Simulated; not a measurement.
## The false plateau in GW convergence: WS2 (P3m1)

Wanted: the G0W0 gap of WS2 (P3m1) over a grid of bands and cutoffs.

Calculated with an electronic-structure code; G0W0 on LDA, plane waves, PAW; PAW set soft_1.

### 1. The starting structure

The structure is trigonal, space group P3m1 (No. 156). Conventional cell: a = 3.183 Å, b = 3.183 Å, c = 28.532 Å, α = 90.00°, β = 90.00°, γ = 120.00°. W has 6 S at 2.41 Å nearest. Nearest to W lie 6 S at 2.41 Å. Nearest to S lie 3 W at 2.41 Å. S has 3 W at 2.41 Å nearest. Farther neighbours and most contacts between anions are not listed.

Structure file:

```cif
data_structure
_symmetry_space_group_name_H-M 'P3m1'
_symmetry_Int_Tables_number 156
_cell_length_a 3.1830
_cell_length_b 3.1830
_cell_length_c 28.5322
_cell_angle_alpha 90.000
_cell_angle_beta 90.000
_cell_angle_gamma 120.000
_cell_volume 250.34
loop_
_atom_site_label
_atom_site_type_symbol
_atom_site_symmetry_multiplicity
_atom_site_Wyckoff_symbol
_atom_site_fract_x
_atom_site_fract_y
_atom_site_fract_z
_atom_site_occupancy
W1 W 1 a 0.00000 0.00000 0.65929 1
W2 W 1 c 0.66667 0.33333 0.88553 1
W3 W 1 c 0.66667 0.33333 0.43436 1
S1 S 1 a 0.00000 0.00000 0.94019 1
S2 S 1 a 0.00000 0.00000 0.48903 1
S3 S 1 c 0.66667 0.33333 0.71395 1
S4 S 1 a 0.00000 0.00000 0.83085 1
S5 S 1 a 0.00000 0.00000 0.37971 1
S6 S 1 c 0.66667 0.33333 0.60463 1
```

The cell and positions are those that the Materials Project relaxed with its own functionals (PBE, PBE+U or r2SCAN), kept fixed. This is not the form that WS2 usually takes at ambient conditions. Spin-orbit coupling is left out unless a step names it.

### 2. 200 empty bands, screening to 50 eV

Now the one-shot GW correction: screening in the RPA, then the self-energy of the levels asked for. This step takes PAW set soft_1 files.

Contents of input.yaml:

```yaml
crystal:
  lattice:
    - [3.1829541699, 0.0, 0.0]
    - [-1.591477085, 2.7565191702, 0.0]
    - [0.0, 0.0, 28.53221786]
  atoms:
    - { symbol: W, position: [0.66666667, 0.33333333, 0.65928643] }
    - { symbol: W, position: [0.33333333, 0.66666667, 0.88553378] }
    - { symbol: W, position: [0.33333333, 0.66666667, 0.43436168] }
    - { symbol: S, position: [0.66666667, 0.33333333, 0.94018573] }
    - { symbol: S, position: [0.66666667, 0.33333333, 0.48903042] }
    - { symbol: S, position: [0.33333333, 0.66666667, 0.71395221] }
    - { symbol: S, position: [0.66666667, 0.33333333, 0.83084828] }
    - { symbol: S, position: [0.66666667, 0.33333333, 0.37971025] }
    - { symbol: S, position: [0.33333333, 0.66666667, 0.60462521] }
kpoints:
  mp_grid: { grid: [6, 6, 1] }
hamiltonian:
  xc: lda
  pseudopotentials: { kind: paw, paw: { folder: soft_1 }, xc_functional: pbe }
scf:
  occupations: { method: fixed }
gw:
  n_empty_bands: 200
  ecut_chi: 50
  qp_bands: [v3, c3]
  qp_kpoints: band_edges
  screening: { model: contour_deformation }
```

Run with:

```console
$ dft run input.yaml --threads 2 --pin off --max-ram 92160MiB --backend cuda --events-out ev --progress --plain --runs-dir out --devices 1 --max-vram 13GiB
```

Numbers of over 12 decimals in the logs are rounded to 6 here.

The program printed:

```text
GPUs: using 1 of 1 available (devices: 1).
Engine: dft, x86_64-unknown-linux-gnu
Pseudopotentials: kind: paw
Pseudopotential: W, paw, valence charge 14, recommended cutoff 420 eV (normal), soft_1/W.paw
Pseudopotential: S, paw, valence charge 6, recommended cutoff 420 eV (normal), soft_1/S.paw
Functional definition: SPW92
  exchange = slater_x
  correlation = pw_c
device memory: the entry about to start is reckoned to put 2.8 GiB on a device that reports 56.2 GiB free (of which the cap on the GPU budget leaves the run 13.0 GiB)
GPU FFT provider: cuFFT
GPU libraries: cuBLAS 13.8.2, cuFFT 12.4.0, cuSOLVER 12.3.4
Crystal: 9 atoms, lattice volume = 250.338 Å³
Basis set: ecut = 420 eV, 4931 PW (Γ)
Bands: 48, of which v1, the nominal top of the filled ones, is band 39 counted from 1 (38 counted from 0)
Symmetry: 6 space group operations
Space group: P3m1 (ITA 156), of the structure as read, at distance tolerance 6.3e-5 Å
k-points: 7 of 36 (time reversal used)
Non-local potential: W, projectors of the file, l = 0: 3, l = 1: 2, l = 2: 2, l = 3: 1
Non-local potential: S, projectors of the file, l = 0: 2, l = 1: 2, l = 2: 1
PAW form: soft (Blöchl's): semilocal exchange-correlation on the pseudo side does not see the compensation charge
PAW frozen core: W, regenerated for the run's functional, and the local potential with it (the file was generated under x = pbe(κ = 0.804, μ = 0.219515), c = pbe(β = 0.066725))
PAW frozen core: S, regenerated for the run's functional, and the local potential with it (the file was generated under x = pbe(κ = 0.804, μ = 0.219515), c = pbe(β = 0.066725))
PAW one-centre angular grid: W, 590 points (default); XC on 64 Gauss nodes
PAW one-centre angular grid: S, 110 points (default); XC on 64 Gauss nodes
Initial density: superposition of atomic densities (neutral atoms: chi_scale 0, normalization atom)
Initial wavefunctions: pseudopotential atomic-orbital guess
GPU buffer pool allocated for 110592 grid points (all kernels)
GPU transforms: local potential and band sums: pruned to the plane-wave sphere, on 24×24×192
Functional: x = slater, c = lda
SCF iter   1: F=—  HF=-35618.619129 eV  |F-HF|=—  |Δ(HF+E_count)|=         —  Δρ=3.58e-2  dr2=3.67e0  ethr=3.10e-3  ⟨swp⟩=5.0  Hψ=1442  notcnv=0  defer=24
preconditioner: auto → Resta (q_TF=auto, 2.246 Å⁻¹)  ε∞=5.0  [insulator: Δε(μ)=1.199 eV  Ē_g=8.598 eV  n_scr=20 (ndim 8)  ℏωp=17.2 eV  f_vac=0.326  ε∞_Penn≈5.0  vacuum switching on, ρ_ref=5.4e-3 e/Å³]
SCF iter   2: F=—  HF=-35617.595126 eV  |F-HF|=—  |Δ(HF+E_count)|=    1.02e0  Δρ=1.61e-2  dr2=1.02e0  ethr=3.10e-3  ⟨swp⟩=2.4  Hψ=573  notcnv=0  defer=30
SCF iter   3: F=—  HF=-35617.362143 eV  |F-HF|=—  |Δ(HF+E_count)|=   2.33e-1  Δρ=7.95e-3  dr2=2.40e-1  ethr=1.31e-3  ⟨swp⟩=2.7  Hψ=495  notcnv=0  defer=40
SCF iter   4: F=—  HF=-35617.313625 eV  |F-HF|=—  |Δ(HF+E_count)|=   4.85e-2  Δρ=1.99e-3  dr2=1.26e-2  ethr=3.07e-4  ⟨swp⟩=2.7  Hψ=569  notcnv=0  defer=42
SCF iter   5: F=—  HF=-35617.312083 eV  |F-HF|=—  |Δ(HF+E_count)|=   1.54e-3  Δρ=3.82e-4  dr2=6.70e-4  ethr=1.62e-5  ⟨swp⟩=2.4  Hψ=585  notcnv=0  defer=48
SCF iter   6: F=—  HF=-35617.312243 eV  |F-HF|=—  |Δ(HF+E_count)|=   1.60e-4  Δρ=1.41e-4  dr2=1.60e-4  ethr=8.58e-7  ⟨swp⟩=2.3  Hψ=527  notcnv=0  defer=46
SCF iter   7: F=—  HF=-35617.312246 eV  |F-HF|=—  |Δ(HF+E_count)|=   2.56e-6  Δρ=9.77e-5  dr2=9.21e-5  ethr=2.05e-7  ⟨swp⟩=2.0  Hψ=482  notcnv=0  defer=42
SCF iter   8: F=—  HF=-35617.312237 eV  |F-HF|=—  |Δ(HF+E_count)|=   9.03e-6  Δρ=2.40e-5  dr2=4.06e-6  ethr=1.18e-7  ⟨swp⟩=2.1  Hψ=464  notcnv=0  defer=37
SCF iter   9: F=—  HF=-35617.312238 eV  |F-HF|=—  |Δ(HF+E_count)|=   8.99e-7  Δρ=1.22e-5  dr2=1.51e-6  ethr=5.21e-9  ⟨swp⟩=2.3  Hψ=518  notcnv=0  defer=37
SCF iter  10: F=—  HF=-35617.312238 eV  |F-HF|=—  |Δ(HF+E_count)|=   4.34e-8  Δρ=5.61e-6  dr2=2.72e-7  ethr=1.94e-9  ⟨swp⟩=2.0  Hψ=448  notcnv=0  defer=37
SCF iter  11: F=-35617.312238 eV  HF=-35617.312238 eV  |F-HF|=2.25e-8  |Δ(HF+E_count)|=   6.33e-9  Δρ=1.82e-6  dr2=3.53e-8  ethr=1.28e-10  ⟨swp⟩=13.1  Hψ=1149  notcnv=0
SCF 1 converged in 11 iterations: F = -35617.312238 eV  dr2 = 3.53e-8
[...]
device memory: the entry about to start is reckoned to put 3.5 GiB on a device that reports 59.6 GiB free (of which the cap on the GPU budget leaves the run 13.0 GiB)
NSCF: frozen V_eff on 7 k-points
[...]
device memory: the entry about to start is reckoned to put 3.4 GiB on a device that reports 59.0 GiB free (of which the cap on the GPU budget leaves the run 13.0 GiB)
NSCF: frozen V_eff on 7 k-points
G₀W₀ screening: q 1/7
[... further progress lines ...]
SCF converged after 11 iterations
Free energy (F): -35617.312238 eV
Harris-Foulkes:  -35617.312238 eV  (|F-HF|=2.25e-8)
Internal energy: -35617.312238 eV  (E = F + TS)
E sigma→0 (E₀):  -35617.312238 eV
Fermi energy:    5.152865 eV
--- Per-component energies (eV) ---
  E_band       = -1052.834898
  E_kinetic    = 1904.059698
  E_local      = -41430.575432  (includes V_loc(G=0)·N_el)
  E_nonlocal   = 155.333128
  E_hartree    = 20037.165180
  E_xc         = -1327.305960
  E_vxc        = -1192.964020  (∫ρ·V_xc dr)
  E_paw        = -28434.483790  (= ΣΔE_a)
  E_vpaw       = -562.995833  (= ΣTr[D̂ρ^β])
  E_aug_tail   = 0.000459  (compensation charges beyond the density's cutoff)
  E_ewald      = 13476.725544
  E_core_change = 1.768934  (= ΣΔE_core)
  E_smearing   = -0.000000  (= −TS)
  E_closure    = 0.000000  (closes the sum)
  Σ components = -35617.312238   (vs F -35617.312238, Δ=0.00e0)
--- Band table (eV; the first three rows and the last of 7) ---
  k-point 0: bands = [... 35 lower, 3.2559, 4.4240, 4.8408, 5.1529, 7.5745, 7.5745, 7.5793, 7.5793, ... 5 higher]
  k-point 1: bands = [... 35 lower, 3.6388, 4.2475, 4.4140, 4.5066, 6.9254, 7.1015, 7.3159, 7.3922, ... 5 higher]
  k-point 2: bands = [... 35 lower, 3.1098, 3.4380, 3.5179, 3.5728, 7.0662, 7.2106, 7.2465, 7.2790, ... 5 higher]
  k-point 6: bands = [... 35 lower, 2.4348, 4.6272, 4.6756, 4.7209, 6.4557, 6.4575, 6.4589, 7.6745, ... 5 higher]
--- G₀W₀: contour deformation, 7 samples at zero and on the imaginary axis and 2 off it, 36 q-points, 200 empty bands' worth ---
  eigenvalues of the whole cell's RPA ε∞ on this k-mesh (on a slab, of 1 + 4πα/V) = 2.1495, 10.1109, 10.1109; static W/v taken at q = 0 is 0.204799
  gw.qp_kpoints: band_edges: 5 of 7 stored k-points solved, in 1 pass; an edge of the gap read off the rows below is read off those points alone
    valence top: of the k-points left out ik 3 came nearest to being solved in a further pass, in band 39 (counted from 1, as in the quasiparticle table): it holds the edge there only if its correction is more favourable than any solved in that band by at least 1.293 eV; those differ by 0.083 eV
    conduction bottom: of the k-points left out ik 2 came nearest to being solved in a further pass, in band 40 (counted from 1, as in the quasiparticle table): it holds the edge there only if its correction is more favourable than any solved in that band by at least 0.596 eV; those differ by 0.176 eV
    ik  band        ε_KS         Σx   Σc(E_QP)       V_xc       Z   E_QP_lin       E_QP  E_QP is
     0    37      4.4240   -18.0241     1.2393   -17.1598  0.7488     4.7965     4.7989  root
     0    38      4.8408   -18.6572     1.1590   -17.9158  0.7514     5.2560     5.2584  root
     0    39      5.1529   -19.1715     1.0087   -18.6547  0.7544     5.6420     5.6448  root
     0    40      7.5745   -13.6544    -3.8494   -18.5541  0.7548     8.6560     8.6249  root
     0    41      7.5745   -13.6544    -3.8494   -18.5541  0.7548     8.6560     8.6249  root
     0    42      7.5793   -13.6334    -3.8404   -18.5353  0.7507     8.6746     8.6408  root
     1    37      4.2475   -18.7737     1.4092   -17.7716  0.7468     4.6519     4.6547  root
     1    38      4.4140   -19.0440     1.3858   -18.0764  0.7475     4.8294     4.8322  root
     1    39      4.5066   -19.1507     1.3141   -18.2909  0.7506     4.9580     4.9609  root
     1    40      6.9254   -12.9292    -3.5612   -17.4035  0.7567     7.8590     7.8386  root
     1    41      7.1015   -13.0875    -3.6176   -17.6426  0.7523     8.0636     8.0391  root
     1    42      7.3159   -13.4167    -3.7433   -18.1384  0.7505     8.3233     8.2942  root
     4    37      3.8280   -19.4842     1.6300   -18.3007  0.7438     4.2711     4.2746  root
     4    38      3.8367   -19.4954     1.6113   -18.3176  0.7407     4.2666     4.2701  root
[...]
6    38      4.6756   -18.9261     0.9014   -18.5227  0.7519     5.1703     5.1735  root
     6    39      4.7209   -19.0621     0.8976   -18.6847  0.7540     5.2377     5.2411  root
     6    40      6.4557   -15.6695    -3.4221   -20.1646  0.7571     7.5576     7.5287  root
     6    41      6.4575   -15.6689    -3.4120   -20.1652  0.7530     7.5742     7.5418  root
     6    42      6.4589   -15.6691    -3.4123   -20.1661  0.7529     7.5762     7.5436  root
```

The job ended after 16 s (1 × NVIDIA H100 80GB HBM3 (shared by 6 runs) with 2 threads of AMD EPYC 7R13 (Zen 3), shared host; peak memory 1.3 GiB; 17 s of CPU time).

This step gave:

```yaml
bands_summed: 239
rpa_eps_infinity_on_this_mesh_eigenvalues: 2.150, 10.11, 10.11
plane_waves_in_the_screening_matrix: 183
q_points_in_the_mesh: 36
g0w0_gap_on_the_mesh: 1.723 eV
k_of_the_valence_top: 0, 0, 0
k_of_the_conduction_bottom: 0.1667, 0.1667, 0
starting_gap_on_the_mesh: 1.303 eV
z_at_the_valence_top: 0.7544
z_at_the_conduction_bottom: 0.7624
least_direct_g0w0_gap_on_the_computed_points: 2.288 eV
```

The gap on the mesh goes from 1.30 eV to 1.72 eV, a correction of +0.42 eV. Between the two edge states, bare exchange in place of the xc potential would open the gap by 4.85 eV, and correlation takes back 4.44 eV.

### 3. 1044 empty bands, screening to 50 eV

input.yaml: that of step 2 with these lines changed.

```diff
@@ -23,3 +23,3 @@
 gw:
-  n_empty_bands: 200
+  n_empty_bands: 1044
   ecut_chi: 50
```

The program printed:

```text
GPUs: using 1 of 1 available (devices: 1).
[...]
GPU FFT provider: cuFFT
GPU libraries: cuBLAS 13.8.2, cuFFT 12.4.0, cuSOLVER 12.3.4
Crystal: 9 atoms, lattice volume = 250.338 Å³
Basis set: ecut = 420 eV, 4931 PW (Γ)
Bands: 48, of which v1, the nominal top of the filled ones, is band 39 counted from 1 (38 counted from 0)
Symmetry: 6 space group operations
[...]
k-points: 7 of 36 (time reversal used)
[...]
1    38      4.4140   -19.0440     1.1204   -18.0764  0.7467     4.5663     4.5667  root
[...]
6    39      4.7209   -19.0621     0.5980   -18.6847  0.7530     4.9408     4.9414  root
     6    40      6.4557   -15.6695    -3.7629   -20.1646  0.7559     7.1987     7.1879  root
     6    41      6.4575   -15.6689    -3.7487   -20.1652  0.7518     7.2173     7.2051  root
     6    42      6.4589   -15.6691    -3.7488   -20.1661  0.7517     7.2194     7.2072  root
[key lines of the parts left out:]
SCF converged after 11 iterations
Free energy (F): -35617.312238 eV
Fermi energy:    5.152865 eV
```

Run time: 56 s. Hardware: 1 × NVIDIA H100 80GB HBM3 (shared by 6 runs) with 2 threads; peak memory 2.2 GiB; 78 s of CPU time.

Numbers from this step:

```yaml
bands_summed: 1083
rpa_eps_infinity_on_this_mesh_eigenvalues: 2.150, 10.13, 10.13
plane_waves_in_the_screening_matrix: 183
g0w0_gap_on_the_mesh: 1.728 eV
k_of_the_valence_top: 0, 0, 0
k_of_the_conduction_bottom: 0.1667, 0.1667, 0
starting_gap_on_the_mesh: 1.303 eV
least_direct_g0w0_gap_on_the_computed_points: 2.246 eV
```

Against the run with 6×6×1 mesh, 200 empty bands, screening to 50 eV, PAW set soft_1 files, the gap moves by +0.005 eV.

### 4. 568 empty bands, screening to 100 eV

Another rung: the empty bands reach about as high as the screening cutoff, so the two stay in balance.

input.yaml: that of step 3 with these lines changed.

```diff
@@ -23,4 +23,4 @@
 gw:
-  n_empty_bands: 1044
-  ecut_chi: 50
+  n_empty_bands: 568
+  ecut_chi: 100
   qp_bands: [v3, c3]
```

The program printed:

```text
GPUs: using 1 of 1 available (devices: 1).
[...]
GPU FFT provider: cuFFT
GPU libraries: cuBLAS 13.8.2, cuFFT 12.4.0, cuSOLVER 12.3.4
Crystal: 9 atoms, lattice volume = 250.338 Å³
Basis set: ecut = 420 eV, 4931 PW (Γ)
Bands: 48, of which v1, the nominal top of the filled ones, is band 39 counted from 1 (38 counted from 0)
Symmetry: 6 space group operations
[...]
k-points: 7 of 36 (time reversal used)
[...]
1    38      4.4140   -19.0440     0.9976   -18.0764  0.7402     4.4439     4.4440  root
[...]
6    39      4.7209   -19.0621     0.5030   -18.6847  0.7472     4.8463     4.8465  root
     6    40      6.4557   -15.6695    -3.8277   -20.1646  0.7488     7.1319     7.1230  root
     6    41      6.4575   -15.6689    -3.8133   -20.1652  0.7448     7.1506     7.1405  root
     6    42      6.4589   -15.6691    -3.8132   -20.1661  0.7447     7.1528     7.1426  root
[key lines of the parts left out:]
SCF converged after 11 iterations
Free energy (F): -35617.312238 eV
Fermi energy:    5.152865 eV
```

The job ended after 31 s (1 × NVIDIA H100 80GB HBM3 (shared by 6 runs) with 2 threads; peak memory 1.9 GiB; 47 s of CPU time).

The G0W0 gap on the mesh is 1.798 eV.

### 5. 2953 empty bands, screening to 100 eV

input.yaml: that of step 4 with these lines changed.

```diff
@@ -23,3 +23,3 @@
 gw:
-  n_empty_bands: 568
+  n_empty_bands: 2953
   ecut_chi: 100
```

The program printed:

```text
GPUs: using 1 of 1 available (devices: 1).
[...]
GPU FFT provider: cuFFT
GPU libraries: cuBLAS 13.8.2, cuFFT 12.4.0, cuSOLVER 12.3.4
Crystal: 9 atoms, lattice volume = 250.338 Å³
Basis set: ecut = 420 eV, 4931 PW (Γ)
Bands: 48, of which v1, the nominal top of the filled ones, is band 39 counted from 1 (38 counted from 0)
Symmetry: 6 space group operations
[...]
k-points: 7 of 36 (time reversal used)
[...]
1    38      4.4140   -19.0440     0.8591   -18.0764  0.7399     4.3052     4.3054  root
[...]
6    39      4.7209   -19.0621     0.3516   -18.6847  0.7469     4.6950     4.6950  root
     6    40      6.4557   -15.6695    -4.0021   -20.1646  0.7484     6.9532     6.9487  root
     6    41      6.4575   -15.6689    -3.9859   -20.1652  0.7444     6.9731     6.9679  root
     6    42      6.4589   -15.6691    -3.9859   -20.1661  0.7444     6.9752     6.9700  root
[key lines of the parts left out:]
SCF converged after 11 iterations
Free energy (F): -35617.312238 eV
Fermi energy:    5.152865 eV
```

It took 13 min on 1 × NVIDIA H100 80GB HBM3 (shared by 6 runs) with 2 threads; peak memory 5.9 GiB; 25 min of CPU time.

The G0W0 gap on the mesh is 1.806 eV.

### 6. 200 empty bands, screening to 150 eV

input.yaml: that of step 5 with these lines changed.

```diff
@@ -23,4 +23,4 @@
 gw:
-  n_empty_bands: 2953
-  ecut_chi: 100
+  n_empty_bands: 200
+  ecut_chi: 150
   qp_bands: [v3, c3]
```

The program printed:

```text
GPUs: using 1 of 1 available (devices: 1).
[...]
GPU FFT provider: cuFFT
GPU libraries: cuBLAS 13.8.2, cuFFT 12.4.0, cuSOLVER 12.3.4
Crystal: 9 atoms, lattice volume = 250.338 Å³
Basis set: ecut = 420 eV, 4931 PW (Γ)
Bands: 48, of which v1, the nominal top of the filled ones, is band 39 counted from 1 (38 counted from 0)
Symmetry: 6 space group operations
[...]
k-points: 7 of 36 (time reversal used)
[...]
1    38      4.4140   -19.0440     1.3420   -18.0764  0.7400     4.7862     4.7884  root
[...]
6    39      4.7209   -19.0621     0.8703   -18.6847  0.7474     5.2109     5.2138  root
     6    40      6.4557   -15.6695    -3.4109   -20.1646  0.7482     7.5708     7.5399  root
     6    41      6.4575   -15.6689    -3.4003   -20.1652  0.7443     7.5880     7.5535  root
     6    42      6.4589   -15.6691    -3.4006   -20.1661  0.7442     7.5899     7.5554  root
[key lines of the parts left out:]
SCF converged after 11 iterations
Free energy (F): -35617.312238 eV
Fermi energy:    5.152865 eV
```

It took 23 s on 1 × NVIDIA H100 80GB HBM3 (shared by 6 runs) with 2 threads; peak memory 2.5 GiB.

The G0W0 gap on the mesh is 1.790 eV.

[end of part 1 of 2]

[Paths, hosts, dates, memory and timing lines, banners, echoed tables and standing remarks are left out of the program output.]

[Logs are printed without paths, hosts, clocks, repeated set-up lines and the standing remarks that a program may print on its own settings, such as how far it seeks lower states.]

[Runs of the session that timed out or met a known fault of the program may be left out.]

[Cells called generated may have been cut or substituted from an entry of the Crystallography Open Database or the Materials Project.]

[Hosts, paths, dates, database ids (printed as entryN), source tags and the programs' standing remarks are cut or masked in the printed files.]
